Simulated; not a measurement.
# The perfect armchair germanene nanoribbon (N = 8, H edges), part 2 of 3

What gap, if any, does the armchair germanene nanoribbon (N = 8, H edges) have, and how does it change under strain?

DFT PBE, plane waves, PAW; relaxation of a wire's period (the session's first sound run).

So far. Step 2 (The relaxed wire): The cell's length comes to 7.008 Å with spin left out.

## Step 3: The wire at its relaxed period

This step: DFT PBE, plane waves, PAW; bands of a perfect wire.

At the relaxed period the bands are computed along the axis; those that cross an energy going forward count the channels that a perfect wire would open there.

The input, input.yaml:

```yaml
crystal:
  lattice:
    - [23.922, 0.0, 0.0]
    - [0.0, 7.67, 0.0]
    - [0.0, 0.0, 7.0081962318]
  atoms:
    - { symbol: Ge, position: [0.207435208, 0.547148406, 0.005929702] }
    - { symbol: Ge, position: [0.373355774, 0.542195804, 0.999466245] }
    - { symbol: Ge, position: [0.541996074, 0.544670534, 0.000358418] }
    - { symbol: Ge, position: [0.71084663, 0.54494734, 1.3458e-05] }
    - { symbol: Ge, position: [0.207435208, 0.452851594, 0.327403631] }
    - { symbol: Ge, position: [0.373355774, 0.457804196, 0.333867088] }
    - { symbol: Ge, position: [0.541996074, 0.455329466, 0.332974916] }
    - { symbol: Ge, position: [0.71084663, 0.45505266, 0.333319875] }
    - { symbol: H, position: [0.847321818, 0.497714703, 0.396907415] }
    - { symbol: H, position: [0.152678182, 0.502285297, 0.436425918] }
    - { symbol: Ge, position: [0.28915337, 0.54494734, 0.500013458] }
    - { symbol: Ge, position: [0.458003926, 0.544670534, 0.500358418] }
    - { symbol: Ge, position: [0.626644226, 0.542195804, 0.499466245] }
    - { symbol: Ge, position: [0.792564792, 0.547148406, 0.505929702] }
    - { symbol: Ge, position: [0.28915337, 0.45505266, 0.833319875] }
    - { symbol: Ge, position: [0.458003926, 0.455329466, 0.832974916] }
    - { symbol: Ge, position: [0.626644226, 0.457804196, 0.833867088] }
    - { symbol: Ge, position: [0.792564792, 0.452851594, 0.827403631] }
    - { symbol: H, position: [0.152678182, 0.497714703, 0.896907415] }
    - { symbol: H, position: [0.847321818, 0.502285297, 0.936425918] }
kpoints:
  mp_grid: { grid: [1, 1, 12] }
  band_path: { path: ["Γ", Z], npoints: 90 }
scf:
  occupations: { method: fermi_dirac, width: 0.05 }
hamiltonian:
  xc: pbe
output:
  dos: { e_range: [-5, 4] }
  write_potential: true
  write_density: true
  volumetric_format: npy
```

Command:

```bash
> dft run input.yaml --threads 4 --pin off --max-ram 16384MiB --backend cpu --events-out ev --progress --plain --runs-dir out
```

Numbers of over 12 decimals in the logs are rounded to 6 here.

Log:

```text
[...]
Crystal: 20 atoms, lattice volume = 1285.876 Å³
Basis set: ecut = 420 eV, 25173 PW (Γ)
Bands: 137, of which v1, the nominal top of the filled ones, is band 114 counted from 1 (113 counted from 0)
Symmetry: 4 space group operations
[...]
k-points: 7 of 12
[...]
SCF iter   1: F=—  HF=-68773.620111 eV  |F-HF|=—  |Δ(HF+E_count)|=         —  Δρ=1.36e-3  dr2=6.93e-2  ethr=1.77e-3  ⟨swp⟩=6.0  Hψ=3490  notcnv=0  defer=24
[...]
SCF iter   8: F=-68773.632921 eV  HF=-68773.632921 eV  |F-HF|=2.59e-8  |Δ(HF+E_count)|=   1.93e-7  Δρ=1.08e-6  dr2=2.60e-8  ethr=4.39e-11  ⟨swp⟩=13.7  Hψ=3506  notcnv=0
SCF 1 converged in 8 iterations: F = -68773.632921 eV  dr2 = 2.60e-8
[...]
NSCF: frozen V_eff on 91 k-points
WARN: The output density's exchange-correlation potential varies sharply where the density is thin. Do not read a vacuum level from v_tot or v_xc, or from such a field of the output density. On a cell that repeats whose density bears no net charge and no dipole along the vacuum's axis use v_es (v_loc + v_h of the components); under efield.dipole_correction with no amplitude use v_es + v_field, which holds any externa [...]
SCF converged after 8 iterations
Free energy (F): -68773.632921 eV
[...]
Internal energy: -68773.620425 eV  (E = F + TS)
E sigma→0 (E₀):  -68773.626673 eV
Entropy (-TS):   -0.012496 eV (-0.625 meV/atom)
Fermi energy:    -0.791923 eV
[...]
--- Band table (eV; the first three rows and the last of 7) ---
  k-point 0: bands = [... 110 lower, -1.5011, -1.4477, -1.3158, -0.8079, -0.7757, -0.3397, -0.1266, -0.0748, ... 19 higher]
  k-point 1: bands = [... 110 lower, -1.6454, -1.4631, -1.4139, -1.0550, -0.5338, -0.2284, -0.0801, -0.0408, ... 19 higher]
  k-point 2: bands = [... 110 lower, -1.7896, -1.6488, -1.4936, -1.3168, -0.2862, -0.0871, 0.0194, 0.1748, ... 19 higher]
  k-point 6: bands = [... 110 lower, -2.2427, -2.2427, -1.9401, -1.9401, 0.0731, 0.0731, 0.5143, 0.5143, ... 19 higher]
```

The job ended after 3.3 min (4 threads of Arm Neoverse V1, shared host; peak memory 8.1 GiB; 13 min of CPU time).

The column dr2 measures how far the density is from self-consistency, as an energy; F and HF (Harris–Foulkes) agree once it is small.

This step gave:

```
energy at zero smearing : -68773.6267 eV
band gap                : 0.03211 eV
```

The electronic bands at the labelled points (eV, zero at the Fermi level; # counts the bands kept):

```
  point    #23    #24    #25    #26   #27   #28   #29   #30
      Γ  -0.71  -0.66  -0.52  -0.02  0.02  0.45  0.67  0.72
halfway  -1.11  -1.08  -0.78  -0.78  0.71  0.74  1.10  1.20
      Z  -1.45  -1.45  -1.15  -1.15  0.86  0.86  1.31  1.31
```

The gap is 0.0321 eV, with spin left out.

No band crosses the Fermi level on this path.

## Step 4: At a strained period, period over the relaxed period 0.96

This step: DFT PBE, plane waves, PAW; relaxation at a fixed period.

The period is set to 0.96 times the relaxed one and the atoms relax within it: strain changes bond lengths and angles, which shifts the bands against each other. Against the first PBE run of this kind, the mesh along the wire has 9 points against 12.

The cell differs from the one that the last finished run ended in (c 7.008 → 6.728 Å).

input.yaml, as its differences from that of step 3:

```diff
@@ -4,3 +4,3 @@
     - [0.0, 7.67, 0.0]
-    - [0.0, 0.0, 7.0081962318]
+    - [0.0, 0.0, 6.7278683825]
   atoms:
@@ -27,3 +27,3 @@
 kpoints:
-  mp_grid: { grid: [1, 1, 12] }
+  mp_grid: { grid: [1, 1, 9] }
   band_path: { path: ["Γ", Z], npoints: 90 }
@@ -33,6 +33,6 @@
   xc: pbe
+relax:
+  max_steps: 40
+  f_tol: 0.02
 output:
-  dos: { e_range: [-5, 4] }
-  write_potential: true
-  write_density: true
-  volumetric_format: npy
+  stress: true
```

Log:

```text
Warning: output.stress: scf.convergence.dr2_threshold = 1e-7 eV (the SCF's general default) is looser than the 2e-9 eV advised for a printed stress (1e-10 eV for each atom of the cell: 20). What an SCF threshold leaves in a stress goes as its square root, and in the free energy as the threshold itself, and one threshold admits the most on a small cell: [figures from the program's tests cut] Every solve of this run an [...]
[...]
Crystal: 20 atoms, lattice volume = 1234.441 Å³
Basis set: ecut = 420 eV, 24081 PW (Γ), exchange–correlation on 320×108×90 points (8 copies of the dense FFT grid, shifted against one another)
Bands: 137, of which v1, the nominal top of the filled ones, is band 114 counted from 1 (113 counted from 0)
Symmetry: 4 space group operations
[...]
k-points: 5 of 9
[...]
SCF iter   1: F=—  HF=-68773.259503 eV  |F-HF|=—  |Δ(HF+E_count)|=         —  Δρ=1.33e-3  dr2=6.00e-2  ethr=1.77e-3  ⟨swp⟩=6.0  Hψ=2477  notcnv=0  defer=20
[...]
SCF iter   6: F=-68773.274195 eV  HF=-68773.274196 eV  |F-HF|=1.49e-6  |Δ(HF+E_count)|=   4.50e-6  Δρ=1.15e-5  dr2=3.23e-6  ethr=4.39e-9  ⟨swp⟩=4.0  Hψ=2017  notcnv=0
SCF 1 converged in 6 iterations: F = -68773.274195 eV  dr2 = 3.23e-6
[...]
relax step   1: F+E_penalty+E_count = -68773.27419473 eV  Δ(F+E_penalty+E_count) = +0.000e0 eV  max|allowed force component| = 5.085e-1 eV/Å  Δτ_max = 0.0000 Å  (6 SCF iters, dr2 threshold 1.00e-5 eV, accepted)
[...]
SCF iter   6: F=-68773.414724 eV  HF=-68773.414725 eV  |F-HF|=4.81e-7  |Δ(HF+E_count)|=   1.96e-5  Δρ=2.07e-5  dr2=5.50e-6  ethr=7.09e-9  ⟨swp⟩=3.0  Hψ=2363  notcnv=0
SCF 2 converged in 6 iterations: F = -68773.414724 eV  dr2 = 5.50e-6
relax step   2: F+E_penalty+E_count = -68773.41472417 eV  Δ(F+E_penalty+E_count) = -1.405e-1 eV  max|allowed force component| = 1.049e-1 eV/Å  Δτ_max = 0.1477 Å  (6 SCF iters, dr2 threshold 1.62e-5 eV, accepted)
SCF iter   1: F=—  HF=-68773.432447 eV  |F-HF|=—  |Δ(HF+E_count)|=         —  Δρ=1.23e-3  dr2=1.38e-2  ethr=8.07e-5  ⟨swp⟩=3.0  Hψ=1096  notcnv=0  defer=56
[...]
SCF iter   6: F=-68773.429413 eV  HF=-68773.429413 eV  |F-HF|=1.20e-7  |Δ(HF+E_count)|=   1.24e-7  Δρ=3.71e-6  dr2=2.71e-7  ethr=3.02e-10  ⟨swp⟩=4.0  Hψ=2017  notcnv=0
SCF 3 converged in 6 iterations: F = -68773.429413 eV  dr2 = 2.71e-7
[...]
relax step   3: F+E_penalty+E_count = -68773.42941334 eV  Δ(F+E_penalty+E_count) = -1.469e-2 eV  max|allowed force component| = 3.311e-2 eV/Å  Δτ_max = 0.0491 Å  (6 SCF iters, dr2 threshold 6.88e-7 eV, accepted)
SCF iter   1: F=—  HF=-68773.430683 eV  |F-HF|=—  |Δ(HF+E_count)|=         —  Δρ=2.64e-4  dr2=6.58e-4  ethr=2.60e-6  ⟨swp⟩=2.0  Hψ=1059  notcnv=0  defer=56
[...]
SCF iter   6: F=-68773.430166 eV  HF=-68773.430166 eV  |F-HF|=7.83e-9  |Δ(HF+E_count)|=   1.01e-8  Δρ=9.67e-7  dr2=1.81e-8  ethr=4.39e-11  ⟨swp⟩=4.0  Hψ=2013  notcnv=0
SCF 4 converged in 6 iterations: F = -68773.430166 eV  dr2 = 1.81e-8
relax step   4: F+E_penalty+E_count = -68773.43016631 eV  Δ(F+E_penalty+E_count) = -7.530e-4 eV  max|allowed force component| = 7.119e-3 eV/Å  Δτ_max = 0.0081 Å  (6 SCF iters, accepted)
[...]
the band table was solved once a step of the walk had ended and its energy, with any forces and stress, was formed, with the checks that follow a solve (3174 applications of the Hamiltonian). They found nothing against the state; the energy, forces and stress were not computed again (output.eigenvalues in the input reference)
[...]
SCF converged after 6 iterations
Free energy (F): -68773.430166 eV
[...]
Internal energy: -68773.418403 eV  (E = F + TS)
E sigma→0 (E₀):  -68773.424285 eV
Entropy (-TS):   -0.011763 eV (-0.588 meV/atom)
Fermi energy:    -0.629638 eV
[...]
--- Forces (eV/Å), atoms counted from 1 ---
  atom   1  Ge     0.00225503     0.00356230     0.00153828
  atom   2  Ge    -0.00030065    -0.00245508     0.00074782
  atom   3  Ge     0.00193813    -0.00114521     0.00276202
  atom   4  Ge     0.00344829    -0.00711934     0.00584459
  atom   5  Ge     0.00225503    -0.00356230    -0.00153828
  atom   6  Ge    -0.00030065     0.00245508    -0.00074782
  atom   7  Ge     0.00193813     0.00114521    -0.00276202
  atom   8  Ge     0.00344829     0.00711934    -0.00584459
  atom   9  H     -0.00052628    -0.00183381    -0.00216080
  atom  10  H      0.00052628     0.00183381     0.00216080
  atom  11  Ge    -0.00344829    -0.00711934     0.00584459
  atom  12  Ge    -0.00193813    -0.00114521     0.00276202
  atom  13  Ge     0.00030065    -0.00245508     0.00074782
  atom  14  Ge    -0.00225503     0.00356230     0.00153828
  atom  15  Ge    -0.00344829     0.00711934    -0.00584459
  atom  16  Ge    -0.00193813     0.00114521    -0.00276202
  atom  17  Ge     0.00030065     0.00245508    -0.00074782
  atom  18  Ge    -0.00225503    -0.00356230    -0.00153828
  atom  19  H      0.00052628    -0.00183381    -0.00216080
  atom  20  H     -0.00052628     0.00183381     0.00216080
  max |Σ_I F_I| component: 2.17e-18 eV/Å
--- Stress (GPa, compression-positive) ---
       -0.000176       0.000000       0.000000
        0.000000       0.306792       0.008036
        0.000000       0.008036       1.294592
  P = ⅓ Tr σ = 0.5337 GPa (5.337 kbar)
--- Band table (eV; the first three rows and the last of 5) ---
  k-point 0: bands = [... 110 lower, -1.3740, -1.1081, -1.0626, -0.6961, -0.5630, -0.1657, 0.0890, 0.1192, ... 19 higher]
  k-point 1: bands = [... 110 lower, -1.3964, -1.2996, -1.2776, -0.9877, -0.2894, 0.0281, 0.0971, 0.2238, ... 19 higher]
  k-point 2: bands = [... 110 lower, -1.6491, -1.6356, -1.4395, -1.3396, 0.0156, 0.0593, 0.3972, 0.5230, ... 19 higher]
  k-point 4: bands = [... 110 lower, -2.2390, -1.9878, -1.9015, -1.7377, 0.1243, 0.2315, 0.5566, 0.7481, ... 19 higher]
--- Relaxed structure (4 steps of the walk, 4 accepted, 0 SCFs on fresh bases) ---
  F+E_penalty+E_count = -68773.43016631 eV   max|allowed force component| = 7.119e-3 eV/Å
  atoms:
    - { symbol: Ge, position: [0.202015, 0.546379, 0.00056263] }
    - { symbol: Ge, position: [0.371462, 0.543589, 0.996391] }
    - { symbol: Ge, position: [0.542667, 0.546172, -0.00237473] }
    - { symbol: Ge, position: [0.713940, 0.546595, -0.00335584] }
    - { symbol: Ge, position: [0.202015, 0.453621, 0.332771] }
    - { symbol: Ge, position: [0.371462, 0.456411, 0.336942] }
    - { symbol: Ge, position: [0.542667, 0.453828, 0.335708] }
    - { symbol: Ge, position: [0.713940, 0.453405, 0.336689] }
    - { symbol: H, position: [0.850947, 0.495657, 0.377559] }
    - { symbol: H, position: [0.149053, 0.504343, 0.455774] }
    - { symbol: Ge, position: [0.286060, 0.546595, 0.496644] }
    - { symbol: Ge, position: [0.457333, 0.546172, 0.497625] }
    - { symbol: Ge, position: [0.628538, 0.543589, 0.496391] }
    - { symbol: Ge, position: [0.797985, 0.546379, 0.500563] }
    - { symbol: Ge, position: [0.286060, 0.453405, 0.836689] }
    - { symbol: Ge, position: [0.457333, 0.453828, 0.835708] }
    - { symbol: Ge, position: [0.628538, 0.456411, 0.836942] }
    - { symbol: Ge, position: [0.797985, 0.453621, 0.832771] }
    - { symbol: H, position: [0.149053, 0.495657, 0.877559] }
    - { symbol: H, position: [0.850947, 0.504343, 0.955774] }
```

Wall time 3.5 min (4 threads); peak memory 7.9 GiB.

The steps of the relaxation:

```
step  energy less that of the first step (eV)  largest force component (eV/Å)
   1                                   0.0000                          0.5085
   2                                  -0.1405                          0.1049
   3                                  -0.1552                          0.0331
   4                                  -0.1560                          0.0071
```

Forces are held to the 4 operations that the run works with; a distortion that breaks them can't arise in this run.

The atoms that moved most (Å):

```
atom      dx      dy      dz  length
 H10  -0.087   0.016   0.130   0.157
 H20   0.087   0.016   0.130   0.157
 H19  -0.087  -0.016  -0.130   0.157
  H9   0.087  -0.016  -0.130   0.157
 Ge5  -0.130   0.006   0.036   0.135
Ge18   0.130   0.006   0.036   0.135
Ge14   0.130  -0.006  -0.036   0.135
 Ge1  -0.130  -0.006  -0.036   0.135
```

The relaxed structure:

```xyz
20
Lattice="23.9220 0.0000 0.0000 0.0000 7.6700 0.0000 0.0000 0.0000 6.7279" Properties=species:S:1:pos:R:3
Ge    4.8326    4.1907    0.0038
Ge    8.8861    4.1693    6.7036
Ge   12.9817    4.1891   -0.0160
Ge   17.0789    4.1924   -0.0226
Ge    4.8326    3.4793    2.2388
Ge    8.8861    3.5007    2.2669
Ge   12.9817    3.4809    2.2586
Ge   17.0789    3.4776    2.2652
H    20.3564    3.8017    2.5402
H     3.5656    3.8683    3.0664
Ge    6.8431    4.1924    3.3414
Ge   10.9403    4.1891    3.3480
Ge   15.0359    4.1693    3.3397
Ge   19.0894    4.1907    3.3677
Ge    6.8431    3.4776    5.6291
Ge   10.9403    3.4809    5.6225
Ge   15.0359    3.5007    5.6308
Ge   19.0894    3.4793    5.6028
H     3.5656    3.8017    5.9041
H    20.3564    3.8683    6.4303
```

This step gave:

```
energy at zero smearing : -68773.4243 eV
band gap                : 0.1332 eV
```

Electronic bands along the path, in eV, zero at the Fermi level; v1 is the highest filled band, c1 the lowest empty one:

```
  point     v4     v3     v2     v1    c1    c2    c3    c4
      Γ  -0.74  -0.48  -0.43  -0.07  0.07  0.46  0.72  0.75
halfway  -1.11  -1.05  -0.83  -0.80  0.68  0.72  1.12  1.18
      Z  -1.49  -1.49  -1.20  -1.20  0.80  0.80  1.29  1.29
```

The gap is 0.133 eV, against 0.0321 eV under PBE at the relaxed period.

## Step 5: At a strained period, period over the relaxed period 0.98

The period is set to 0.98 times the relaxed one and the atoms relax within it: strain changes bond lengths and angles, which shifts the bands against each other. Against the first PBE run of this kind, the mesh along the wire has 9 points against 12.

The cell differs from the one that the last finished run ended in (c 6.728 → 6.868 Å).

input.yaml, as its differences from that of step 4:

```diff
@@ -4,3 +4,3 @@
     - [0.0, 7.67, 0.0]
-    - [0.0, 0.0, 6.7278683825]
+    - [0.0, 0.0, 6.8680323072]
   atoms:
```

Log:

```text
[...]
Crystal: 20 atoms, lattice volume = 1260.159 Å³
Basis set: ecut = 420 eV, 24621 PW (Γ), exchange–correlation on 320×108×96 points (8 copies of the dense FFT grid, shifted against one another)
Bands: 137, of which v1, the nominal top of the filled ones, is band 114 counted from 1 (113 counted from 0)
Symmetry: 4 space group operations
[...]
- { symbol: H, position: [0.150896, 0.503683, 0.445349] }
[...]
- { symbol: Ge, position: [0.287765, 0.453942, 0.834738] }
    - { symbol: Ge, position: [0.457674, 0.454589, 0.834251] }
    - { symbol: Ge, position: [0.627545, 0.457135, 0.835307] }
    - { symbol: Ge, position: [0.795064, 0.454102, 0.830135] }
    - { symbol: H, position: [0.150896, 0.496317, 0.887985] }
    - { symbol: H, position: [0.849104, 0.503683, 0.945349] }
[key lines of the parts left out:]
SCF converged after 6 iterations
Free energy (F): -68773.583812 eV
Fermi energy:    -0.710623 eV
P = ⅓ Tr σ = 0.3185 GPa (3.185 kbar)
```

The job ended after 3.2 min (4 threads; peak memory 8.1 GiB).

The steps of the relaxation:

```
step  energy less that of the first step (eV)  largest force component (eV/Å)
   1                                   0.0000                          0.2127
   2                                  -0.0303                          0.0489
   3                                  -0.0336                          0.0125
```

Forces are held to the 4 operations that the run works with; a distortion that breaks them can't arise in this run.

The atoms that moved most (Å):

```
atom      dx      dy      dz  length
 H10  -0.043   0.011   0.061   0.075
 H20   0.043   0.011   0.061   0.075
 H19  -0.043  -0.011  -0.061   0.075
  H9   0.043  -0.011  -0.061   0.075
Ge18   0.060   0.010   0.019   0.063
 Ge5  -0.060   0.010   0.019   0.063
Ge14   0.060  -0.010  -0.019   0.063
 Ge1  -0.060  -0.010  -0.019   0.063
```

Final coordinates:

```xyz
20
Lattice="23.9220 0.0000 0.0000 0.0000 7.6700 0.0000 0.0000 0.0000 6.8680" Properties=species:S:1:pos:R:3
Ge    4.9025    4.1870    0.0220
Ge    8.9099    4.1638    6.8545
Ge   12.9735    4.1833   -0.0063
Ge   17.0381    4.1883   -0.0097
Ge    4.9025    3.4830    2.2674
Ge    8.9099    3.5062    2.3029
Ge   12.9735    3.4867    2.2956
Ge   17.0381    3.4817    2.2990
H    20.3123    3.8067    2.6647
H     3.6097    3.8633    3.0587
Ge    6.8839    4.1883    3.4244
Ge   10.9485    4.1833    3.4277
Ge   15.0121    4.1638    3.4205
Ge   19.0195    4.1870    3.4560
Ge    6.8839    3.4817    5.7330
Ge   10.9485    3.4867    5.7297
Ge   15.0121    3.5062    5.7369
Ge   19.0195    3.4830    5.7014
H     3.6097    3.8067    6.0987
H    20.3123    3.8633    6.4927
```

The gap is 0.0791 eV, against 0.0321 eV under PBE at the relaxed period.

[end of part 2 of 3]

[Logs are printed without paths, hosts, clocks, repeated set-up lines and the standing remarks that a program may print on its own settings, such as how far it seeks lower states.]

[Hosts, paths, dates, database ids (printed as entryN), source tags and the programs' standing remarks are cut or masked in the printed files.]
